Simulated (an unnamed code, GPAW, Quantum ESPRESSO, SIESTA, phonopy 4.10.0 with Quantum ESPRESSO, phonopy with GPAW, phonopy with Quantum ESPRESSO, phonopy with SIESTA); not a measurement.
# NbTlS3 (Pm-3m): frozen phonons in the unit cell

Wanted: relaxed cell and Γ modes of NbTlS3 (Pm-3m), from more than one program.

Calculated with Quantum ESPRESSO 7.5; DFT LDA, plane waves, GBRV ultrasoft pseudopotentials (first level).

The structure was built from a prototype and need not be the compound's stable phase.

### 1. Starting point

The structure is cubic, space group Pm-3m (No. 221). The conventional cell has a = 4.861 Å, b = 4.861 Å, c = 4.861 Å, α = 90.00°, β = 90.00°, γ = 90.00°. Nearest to Tl lie 12 S at 3.44 Å. Nearest to Nb lie 6 S at 2.43 Å. Nearest to S lie 2 Nb at 2.43 Å. Farther neighbours and most contacts between anions are not listed.

### 2. A probe with smearing

A cheap run with smearing and empty bands tells whether the crystal has a gap, which sets the smearing width and the k meshes later on.

This step: DFT LDA, scalar-relativistic, plane waves, PAW; PAW set soft_1 (unnamed code).

input.yaml reads:

```yaml
crystal:
  lattice:
    - [4.8608, 0.0, 0.0]
    - [0.0, 4.8608, 0.0]
    - [0.0, 0.0, 4.8608]
  atoms:
    - { symbol: Tl, position: [0.0, 0.0, 0.0] }
    - { symbol: Nb, position: [0.5, 0.5, 0.5] }
    - { symbol: S, position: [0.5, 0.5, 0.0] }
    - { symbol: S, position: [0.5, 0.0, 0.5] }
    - { symbol: S, position: [0.0, 0.5, 0.5] }
kpoints:
  mp_grid: { grid: [4, 4, 4] }
hamiltonian:
  xc: lda
  pseudopotentials: { kind: paw, paw: { folder: soft_1 }, xc_functional: pbe }
scf:
  occupations: { method: gaussian, width: 0.1 }
output:
  forces: true
  stress: true
  eigenvalues: true
```

On the command line:

```bash
> dft run input.yaml --threads 4 --pin off --max-ram 9216MiB --backend cpu --events-out ev --progress --plain --runs-dir out
```

Numbers of over 12 decimals in the logs are rounded to 6 here.

The program printed:

```text
Engine: dft, aarch64-unknown-linux-gnu
Pseudopotentials: kind: paw
Pseudopotential: Tl, paw, valence charge 13, recommended cutoff 420 eV (normal), soft_1/Tl.paw
Pseudopotential: Nb, paw, valence charge 13, recommended cutoff 420 eV (normal), soft_1/Nb.paw
Pseudopotential: S, paw, valence charge 6, recommended cutoff 420 eV (normal), soft_1/S.paw
Functional definition: SPW92
  exchange = slater_x
  correlation = pw_c
Crystal: 5 atoms, lattice volume = 114.848 Å³
Basis set: ecut = 420 eV, 2205 PW (Γ)
Bands: 27, of which v1, the nominal top of the filled ones, is band 22 counted from 1 (21 counted from 0)
Symmetry: 48 space group operations
Space group: Pm-3m (ITA 221), of the structure as read, at distance tolerance 4.9e-5 Å
k-points: 10 of 64
Non-local potential: Tl, projectors of the file, l = 0: 2, l = 1: 2, l = 2: 2, l = 3: 1
Non-local potential: Nb, projectors of the file, l = 0: 3, l = 1: 2, l = 2: 2, l = 3: 1
[...]
--- Forces (eV/Å), atoms counted from 1 ---
  atom   1  Tl    -0.00000000     0.00000000     0.00000000
  atom   2  Nb     0.00000000    -0.00000000     0.00000000
  atom   3  S     -0.00000000    -0.00000000    -0.00000000
  atom   4  S     -0.00000000    -0.00000000     0.00000000
  atom   5  S      0.00000000     0.00000000     0.00000000
  max |Σ_I F_I| component: 3.48e-29 eV/Å
--- Stress (GPa, compression-positive) ---
       -4.908130      -0.000000       0.000000
       -0.000000      -4.908130      -0.000000
        0.000000       0.000000      -4.908130
  P = ⅓ Tr σ = -4.9081 GPa (-49.081 kbar)
--- Band table (eV; the first three rows and the last of 10) ---
  k-point 0: bands = [... 18 lower, 6.3495, 6.8506, 6.8506, 6.8506, 6.9692, 6.9692, 6.9692, 9.0813, ... 1 higher]
  k-point 1: bands = [... 18 lower, 6.1697, 6.3602, 6.7532, 6.7532, 6.9826, 8.4920, 8.4920, 9.0903, ... 1 higher]
  k-point 2: bands = [... 18 lower, 6.0077, 6.8393, 6.8393, 6.9962, 7.0633, 9.0976, 9.4629, 9.4629, ... 1 higher]
  k-point 9: bands = [... 18 lower, 2.9558, 7.6712, 7.6712, 7.6712, 9.5098, 9.5098, 9.5098, 13.7058, ... 1 higher]
[key lines of the parts left out:]
SCF converged after 9 iterations
Free energy (F): -18202.532796 eV
Fermi energy:    7.379837 eV
```

Run time: 0.8 s. Hardware: 4 threads of Arm Neoverse V2, shared host; peak memory 0.38 GiB; 2.5 s of CPU time.

Worked out from the results:

* pressure: -4.908 GPa
* volume per atom: 22.97 Å³
* gap on the k-mesh: 0 eV

No gap opens on this mesh, so smearing is kept; the start stands at -4.9 GPa.

### 3. Relaxing the cell, Quantum ESPRESSO LDA

A level has its own equilibrium cell, which is sought here; levels that aren't relaxed below take the first one's cell. Plane waves with GBRV ultrasoft potentials: the basis doesn't move with the atoms and converges with the cutoff.

This step: DFT LDA, plane waves, GBRV ultrasoft pseudopotentials (Quantum ESPRESSO 7.5).

relax.py reads:

```python
import os
import numpy as np
from ase.io import read, write
from ase.calculators.espresso import Espresso, EspressoProfile
from ase.constraints import FixSymmetry
from ase.optimize import BFGS
from ase.filters import FrechetCellFilter

def calculator(label):
    return Espresso(profile=EspressoProfile(command='mpirun -n 4 pw.x -nk 4', pseudo_dir=os.path.abspath('pseudo')), directory=label,
                    pseudopotentials={'Tl': 'Tl.upf', 'Nb': 'Nb.upf', 'S': 'S.upf'}, kpts=(8, 8, 8),
                    input_data=dict(ecutwfc=54.0, ecutrho=324.0, occupations='smearing', smearing='fd', degauss=0.00735, conv_thr=1e-10,
                                    mixing_beta=0.7, electron_maxstep=200, tprnfor=True, tstress=True, disk_io='none'))

atoms = read('POSCAR')
atoms.set_constraint(FixSymmetry(atoms, symprec=1e-3))
atoms.calc = calculator('relax')
opt = BFGS(FrechetCellFilter(atoms), trajectory='relax.traj')
if not opt.run(fmax=0.002, steps=80):
    raise RuntimeError('relaxation not converged')
print('cell', atoms.cell.cellpar().round(4), 'volume per atom', round(atoms.get_volume() / len(atoms), 4))
```

POSCAR reads:

```
Tl Nb S 
 1.0000000000000000
     4.8608000000000002    0.0000000000000000    0.0000000000000000
     0.0000000000000000    4.8608000000000002    0.0000000000000000
     0.0000000000000000    0.0000000000000000    4.8608000000000002
 Tl  Nb  S  
   1   1   3
Direct
  0.0000000000000000  0.0000000000000000  0.0000000000000000
  0.5000000000000000  0.5000000000000000  0.5000000000000000
  0.5000000000000000  0.5000000000000000  0.0000000000000000
  0.5000000000000000  0.0000000000000000  0.5000000000000000
  0.0000000000000000  0.5000000000000000  0.5000000000000000
```

On the command line:

```bash
> python relax.py
```

The program printed:

```text
[clock times left out]
Step          Energy          fmax
BFGS:    0    -4564.122503        0.665275
BFGS:    1    -4564.139953        0.600428
BFGS:    2    -4564.211616        0.041056
BFGS:    3    -4564.212178        0.002754
BFGS:    4    -4564.212179        0.000020
cell [ 4.772  4.772  4.772 90.    90.    90.   ] volume per atom 21.7331
```

Relaxation path:

```
step  energy less that of the first step (eV)  volume (Å³)
   1                                   0.0000       114.85
   2                                  -0.0175       114.19
   3                                  -0.0891       108.32
   4                                  -0.0897       108.69
   5                                  -0.0897       108.67
```

```
conventional cell, symmetrised  before  after  change
                         a (Å)   4.861  4.772  -1.8 %
                         b (Å)   4.861  4.772  -1.8 %
                         c (Å)   4.861  4.772  -1.8 %
              volume (Å³/atom)   22.97  21.73  -5.4 %
```

Final coordinates:

```
Tl Nb S
1.0
     4.77196    0.00000    0.00000
     0.00000    4.77196    0.00000
     0.00000    0.00000    4.77196
Tl Nb S
1 1 3
Direct
  0.00000 0.00000 0.00000
  0.50000 0.50000 0.50000
  0.50000 0.50000 0.00000
  0.50000 0.00000 0.50000
  0.00000 0.50000 0.50000
```

Worked out from the results:

| Quantity | Value |
| --- | --- |
| volume per atom | 21.73 Å³ |

The cutoff is raised for this step, since the stress converges more slowly than the forces and a low one would shrink the cell.

### 4. Displaced cells, Quantum ESPRESSO LDA (own cell)

At the zone centre all cells move alike, so single atoms of the unit cell are moved, by 0.03 Å along the few directions that symmetry leaves unlike.

forces.py reads:

```python
import os
import numpy as np
from ase.io import read, write
from ase.calculators.espresso import Espresso, EspressoProfile
from glob import glob

def calculator(label):
    return Espresso(profile=EspressoProfile(command='mpirun -n 4 pw.x -nk 4', pseudo_dir=os.path.abspath('pseudo')), directory=label,
                    pseudopotentials={'Tl': 'Tl.upf', 'Nb': 'Nb.upf', 'S': 'S.upf'}, kpts=(8, 8, 8),
                    input_data=dict(ecutwfc=40.0, ecutrho=240.0, occupations='smearing', smearing='fd', degauss=0.00735, conv_thr=1e-10,
                                    mixing_beta=0.7, electron_maxstep=200, tprnfor=True, tstress=False, disk_io='none'))

forces = []
for name in sorted(glob('POSCAR-*')):
    atoms = read(name, format='vasp')
    atoms.calc = calculator(name.replace('POSCAR', 'disp'))
    forces.append(atoms.get_forces())
    print(name, 'energy', round(atoms.get_potential_energy(), 6), 'eV  largest force', round(float(abs(forces[-1]).max()), 5), 'eV/A', flush=True)
np.save('forces.npy', np.array(forces))
```

POSCAR reads:

```
Tl Nb S 
 1.0000000000000000
     4.7719649000000013    0.0000000000000000    0.0000000000000000
     0.0000000000000000    4.7719649000000013    0.0000000000000000
     0.0000000000000000    0.0000000000000000    4.7719649000000013
 Tl  Nb  S  
   1   1   3
Direct
  0.0000000000000000  0.0000000000000000  0.0000000000000000
  0.5000000000000000  0.5000000000000000  0.5000000000000000
  0.5000000000000000  0.5000000000000000  0.0000000000000000
  0.5000000000000000  0.0000000000000000  0.5000000000000000
  0.0000000000000000  0.5000000000000000  0.5000000000000000
```

displace.py reads:

```python
import phonopy
from phonopy.interface.calculator import read_crystal_structure, write_supercells_with_displacements

cell, info = read_crystal_structure('POSCAR', interface_mode='vasp')
ph = phonopy.Phonopy(cell, supercell_matrix=[1, 1, 1], primitive_matrix='P')
ph.generate_displacements(distance=0.03)
write_supercells_with_displacements('vasp', ph.supercell, ph.supercells_with_displacements)
ph.save('phonopy_disp.yaml')
print(len(ph.supercells_with_displacements), 'displaced supercells of', len(ph.supercell), 'atoms')
```

On the command line:

```bash
> python displace.py
> python forces.py
```

The program printed:

```text
POSCAR-001 energy -4564.166123 eV  largest force 0.01329 eV/A
POSCAR-002 energy -4564.164655 eV  largest force 0.16524 eV/A
POSCAR-003 energy -4564.163395 eV  largest force 0.24631 eV/A
```

The largest force components lie between 0.013 and 0.25 eV/Å. The forces are taken at 40 Ry, well under the cutoff of the relaxation, so they carry a larger basis error.

### 5. Force constants by phonopy, Quantum ESPRESSO LDA (own cell)

Forces over shifts give the constants, symmetry fills in the rest, and the drift of the forces is removed so that the acoustic modes vanish at Γ.

phonons.py reads:

```python
import numpy as np
import phonopy

ph = phonopy.load('phonopy_disp.yaml', produce_fc=False, is_nac=False)
f = np.load('forces.npy')
ph.forces = f - f.mean(axis=1, keepdims=True)
ph.produce_force_constants()
ph.symmetrize_force_constants()
ph.run_qpoints([[0, 0, 0]])
print('THz', np.round(ph.qpoints.frequencies[0], 3))
ph.set_irreps([0, 0, 0], degeneracy_tolerance=0.05)
ph.show_irreps()
```

On the command line:

```bash
> python phonons.py
```

The program printed:

```text
THz [-0.    -0.     0.     1.05   1.05   1.05   2.808  2.808  2.808  3.417
  3.417  3.417 10.377 10.377 10.377]

-------------------------------
  Irreducible representations
-------------------------------
q-point: [0. 0. 0.]
Point group: m-3m
Point group at q-point: m-3m

Original rotation matrices:

     1         2         3         4         5         6
 --------  --------  --------  --------  --------  --------
  1  0  0  -1  0  0   0 -1  0   0  1  0  -1  0  0   1  0  0
  0  1  0   0 -1  0   1  0  0  -1  0  0   0 -1  0   0  1  0
  0  0  1   0  0 -1   0  0  1   0  0 -1   0  0  1   0  0 -1

     7         8         9        10        11        12
 --------  --------  --------  --------  --------  --------
  0  1  0   0 -1  0   1  0  0  -1  0  0   0 -1  0   0  1  0
 -1  0  0   1  0  0   0 -1  0   0  1  0  -1  0  0   1  0  0
  0  0  1   0  0 -1   0  0 -1   0  0  1   0  0 -1   0  0  1

    13        14        15        16        17        18
 --------  --------  --------  --------  --------  --------
 -1  0  0   1  0  0   0  1  0   0 -1  0   0  0  1   0  0 -1
  0  1  0   0 -1  0   1  0  0  -1  0  0   1  0  0  -1  0  0
  0  0 -1   0  0  1   0  0 -1   0  0  1   0  1  0   0 -1  0

    19        20        21        22        23        24
 --------  --------  --------  --------  --------  --------
  0  0  1   0  0 -1   0  0  1   0  0 -1   0  0  1   0  0 -1
  0 -1  0   0  1  0  -1  0  0   1  0  0   0  1  0   0 -1  0
  1  0  0  -1  0  0   0 -1  0   0  1  0  -1  0  0   1  0  0

    25        26        27        28        29        30
 --------  --------  --------  --------  --------  --------
  0  0 -1   0  0  1   0  0 -1   0  0  1   0  0 -1   0  0  1
  1  0  0  -1  0  0   0 -1  0   0  1  0  -1  0  0   1  0  0
  0 -1  0   0  1  0  -1  0  0   1  0  0   0  1  0   0 -1  0

    31        32        33        34        35        36
 --------  --------  --------  --------  --------  --------
  0  0 -1   0  0  1   0  1  0   0 -1  0   1  0  0  -1  0  0
[...]
37        38        39        40        41        42
 --------  --------  --------  --------  --------  --------
[...]
43        44        45        46        47        48
 --------  --------  --------  --------  --------  --------
[...]
Transformation matrix:

 1.000  0.000  0.000
 0.000  1.000  0.000
 0.000  0.000  1.000

Rotation matrices after transformation matrix:

     E         i        C4        S4       C4^2       sgh
 --------  --------  --------  --------  --------  --------
[...]
C4        S4       C4^2       sgh       C2        sgd
 --------  --------  --------  --------  --------  --------
[...]
C4^2       sgh       C2        sgd       C3        S6
 --------  --------  --------  --------  --------  --------
[...]
C2        sgd       C3        S6        C4        S4
 --------  --------  --------  --------  --------  --------
[...]
C3        S6        C2        sgd       C3        S6
 --------  --------  --------  --------  --------  --------
[...]
C4        S4        C3        S6        C4        S4
 --------  --------  --------  --------  --------  --------
[...]
0  1  0   0 -1  0   0  0  1   0  0 -1   0  0  1   0  0 -1
  1  0  0  -1  0  0   1  0  0  -1  0  0   0 -1  0   0  1  0

    C3        S6        C2        sgd       C3        S6
 --------  --------  --------  --------  --------  --------
  0 -1  0   0  1  0  -1  0  0   1  0  0   0 -1  0   0  1  0
  0  0  1   0  0 -1   0  0  1   0  0 -1   0  0 -1   0  0  1
 -1  0  0   1  0  0   0  1  0   0 -1  0   1  0  0  -1  0  0

    C2        sgd       C3        S6        C4        S4
 --------  --------  --------  --------  --------  --------
 -1  0  0   1  0  0   0  1  0   0 -1  0   1  0  0  -1  0  0
  0  0 -1   0  0  1   0  0 -1   0  0  1   0  0 -1   0  0  1
  0 -1  0   0  1  0  -1  0  0   1  0  0   0  1  0   0 -1  0

Character table:

  1 (  -0.000): T1u
    ( 3,   0.0) ( 3, 180.0) ( 1,   0.0) ( 1, 180.0) ( 1, 180.0) ( 1,   0.0)
    ( 1,   0.0) ( 1, 180.0) ( 1, 180.0) ( 1,   0.0) ( 1, 180.0) ( 1,   0.0)
    ( 1, 180.0) ( 1,   0.0) ( 1, 180.0) ( 1,   0.0) ( 0,   0.0) ( 0,   0.0)
    ( 1, 180.0) ( 1,   0.0) ( 0,   0.0) ( 0,   0.0) ( 1,   0.0) ( 1, 180.0)
    ( 0,   0.0) ( 0,   0.0) ( 1, 180.0) ( 1,   0.0) ( 0,   0.0) ( 0,   0.0)
    ( 1,   0.0) ( 1, 180.0) ( 0,   0.0) ( 0,   0.0) ( 1,   0.0) ( 1, 180.0)
    ( 0,   0.0) ( 0,   0.0) ( 1, 180.0) ( 1,   0.0) ( 0,   0.0) ( 0,   0.0)
    ( 1, 180.0) ( 1,   0.0) ( 0,   0.0) ( 0,   0.0) ( 1,   0.0) ( 1, 180.0)

  4 (   1.050): T1u
    ( 3,   0.0) ( 3, 180.0) ( 1,   0.0) ( 1, 180.0) ( 1, 180.0) ( 1,   0.0)
    ( 1,   0.0) ( 1, 180.0) ( 1, 180.0) ( 1,   0.0) ( 1, 180.0) ( 1,   0.0)
    ( 1, 180.0) ( 1,   0.0) ( 1, 180.0) ( 1,   0.0) ( 0,   0.0) ( 0,   0.0)
    ( 1, 180.0) ( 1,   0.0) ( 0,   0.0) ( 0,   0.0) ( 1,   0.0) ( 1, 180.0)
    ( 0,   0.0) ( 0,   0.0) ( 1, 180.0) ( 1,   0.0) ( 0,   0.0) ( 0,   0.0)
    ( 1,   0.0) ( 1, 180.0) ( 0,   0.0) ( 0,   0.0) ( 1,   0.0) ( 1, 180.0)
    ( 0,   0.0) ( 0,   0.0) ( 1, 180.0) ( 1,   0.0) ( 0,   0.0) ( 0,   0.0)
    ( 1, 180.0) ( 1,   0.0) ( 0,   0.0) ( 0,   0.0) ( 1,   0.0) ( 1, 180.0)

  7 (   2.808): T1u
[...]
10 (   3.417): T2u
[...]
13 (  10.377): T1u
    ( 3,   0.0) ( 3, 180.0) ( 1,   0.0) ( 1, 180.0) ( 1, 180.0) ( 1,   0.0)
    ( 1,   0.0) ( 1, 180.0) ( 1, 180.0) ( 1,   0.0) ( 1, 180.0) ( 1,   0.0)
    ( 1, 180.0) ( 1,   0.0) ( 1, 180.0) ( 1,   0.0) ( 0,   0.0) ( 0,   0.0)
    ( 1, 180.0) ( 1,   0.0) ( 0,   0.0) ( 0,   0.0) ( 1,   0.0) ( 1, 180.0)
    ( 0,   0.0) ( 0,   0.0) ( 1, 180.0) ( 1,   0.0) ( 0,   0.0) ( 0,   0.0)
    ( 1,   0.0) ( 1, 180.0) ( 0,   0.0) ( 0,   0.0) ( 1,   0.0) ( 1, 180.0)
    ( 0,   0.0) ( 0,   0.0) ( 1, 180.0) ( 1,   0.0) ( 0,   0.0) ( 0,   0.0)
    ( 1, 180.0) ( 1,   0.0) ( 0,   0.0) ( 0,   0.0) ( 1,   0.0) ( 1, 180.0)
```

Numbers from this step:

- highest optical zone-centre mode (no LO-TO term): 346.1 cm⁻¹
- lowest optical zone-centre mode: 35.01 cm⁻¹

No LO-TO term; unit eigenvectors of the mass-weighted matrix. Modes at Γ, with each element's share of the kinetic energy:

```
mode  frequency (cm⁻¹)  symmetry  Tl %  Nb %  S %
   1               0.0       T1u    52    24   24
   2               0.0       T1u    52    24   24
   3               0.0       T1u    52    24   24
   4              35.0       T1u    48    26   26
   5              35.0       T1u    48    26   26
   6              35.0       T1u    48    26   26
   7              93.7       T1u     0    45   55
   8              93.7       T1u     0    45   55
   9              93.7       T1u     0    45   55
  10             114.0       T2u     0     0  100
  11             114.0       T2u     0     0  100
  12             114.0       T2u     0     0  100
  13             346.1       T1u     0     6   94
  14             346.1       T1u     0     6   94
  15             346.1       T1u     0     6   94
```

Displacements in mode 6 (35.0 cm⁻¹), the largest set to 1:
```
Tl1  0.00 -0.47  0.92
Nb2  0.00  0.51 -0.99
S3   0.00  0.51 -1.00
S4   0.00  0.51 -0.99
S5   0.00  0.51 -0.99
```

Displacements in mode 13 (346.1 cm⁻¹), the largest set to 1:
```
Tl1  0.00  0.00  0.00
Nb2  0.00  0.10 -0.16
S3   0.00  0.17  1.00
S4   0.00 -0.62 -0.27
S5   0.00  0.17 -0.27
```

The lowest optical mode at Γ lies at 35 cm⁻¹.

### 6. The level's own cell, GPAW LDA

A level has its own equilibrium cell, which is sought here; levels that aren't relaxed below take the first one's cell. Plane waves don't move with the atoms and converge with the cutoff; the PAW setups add fixed atomic parts.

This step: DFT LDA, scalar-relativistic, plane waves, GPAW PAW setups (GPAW 26.7.0).

relax.py reads:

```python
import os
import numpy as np
from ase.io import read, write
from gpaw import GPAW, PW, FermiDirac
from ase.constraints import FixSymmetry
from ase.optimize import BFGS
from ase.filters import FrechetCellFilter

def calculator(label):
    return GPAW(mode=PW(650), xc='LDA', kpts={'size': (8, 8, 8), 'gamma': True}, occupations=FermiDirac(0.1),
                convergence={'forces': 1e-4, 'density': 1e-7}, maxiter=200, txt=label + '.txt')

atoms = read('POSCAR')
atoms.set_constraint(FixSymmetry(atoms, symprec=1e-3))
atoms.calc = calculator('relax')
opt = BFGS(FrechetCellFilter(atoms), trajectory='relax.traj')
if not opt.run(fmax=0.002, steps=80):
    raise RuntimeError('relaxation not converged')
print('cell', atoms.cell.cellpar().round(4), 'volume per atom', round(atoms.get_volume() / len(atoms), 4))
```

POSCAR is that of step 4.

On the command line:

```bash
> mpirun -n 4 gpaw python relax.py
```

The program printed:

```text
[clock times left out]
Step          Energy          fmax
BFGS:    0      -31.906202        0.043139
BFGS:    1      -31.906258        0.038440
BFGS:    2      -31.906420        0.000177
cell [ 4.7666  4.7666  4.7666 90.     90.     90.    ] volume per atom 21.6594
cell [ 4.7666  4.7666  4.7666 90.     90.     90.    ] volume per atom 21.6594
cell [ 4.7666  4.7666  4.7666 90.     90.     90.    ] volume per atom 21.6594
cell [ 4.7666  4.7666  4.7666 90.     90.     90.    ] volume per atom 21.6594
```

Step by step:

```
step  energy less that of the first step (eV)  volume (Å³)
   1                                   0.0000       108.67
   2                                  -0.0001       108.63
   3                                  -0.0002       108.30
```

```
conventional cell, symmetrised  before  after  change
                         a (Å)   4.772  4.767  -0.1 %
                         b (Å)   4.772  4.767  -0.1 %
                         c (Å)   4.772  4.767  -0.1 %
              volume (Å³/atom)   21.73  21.66  -0.3 %
```

Final coordinates:

```
CELL_PARAMETERS angstrom
4.76657 0.00000 0.00000
0.00000 4.76657 0.00000
0.00000 0.00000 4.76657
ATOMIC_POSITIONS crystal
Tl 0.00000 0.00000 0.00000
Nb 0.50000 0.50000 0.50000
S 0.50000 0.50000 0.00000
S 0.50000 0.00000 0.50000
S 0.00000 0.50000 0.50000
```

Numbers from this step:

- volume per atom: 21.66 Å³

Its volume is 0.3 % below that of the first level. The cutoff is raised for this step, since the stress converges more slowly than the forces and a low one would shrink the cell.

[end of part 1 of 3]

[Host names and launcher messages were left out of these logs when they were recorded.]

[Logs are printed without paths, hosts, clocks, repeated set-up lines and the standing remarks that a program may print on its own settings, such as how far it seeks lower states.]

[Hosts, paths, dates, database ids (printed as entryN), source tags and the programs' standing remarks are cut or masked in the printed files.]
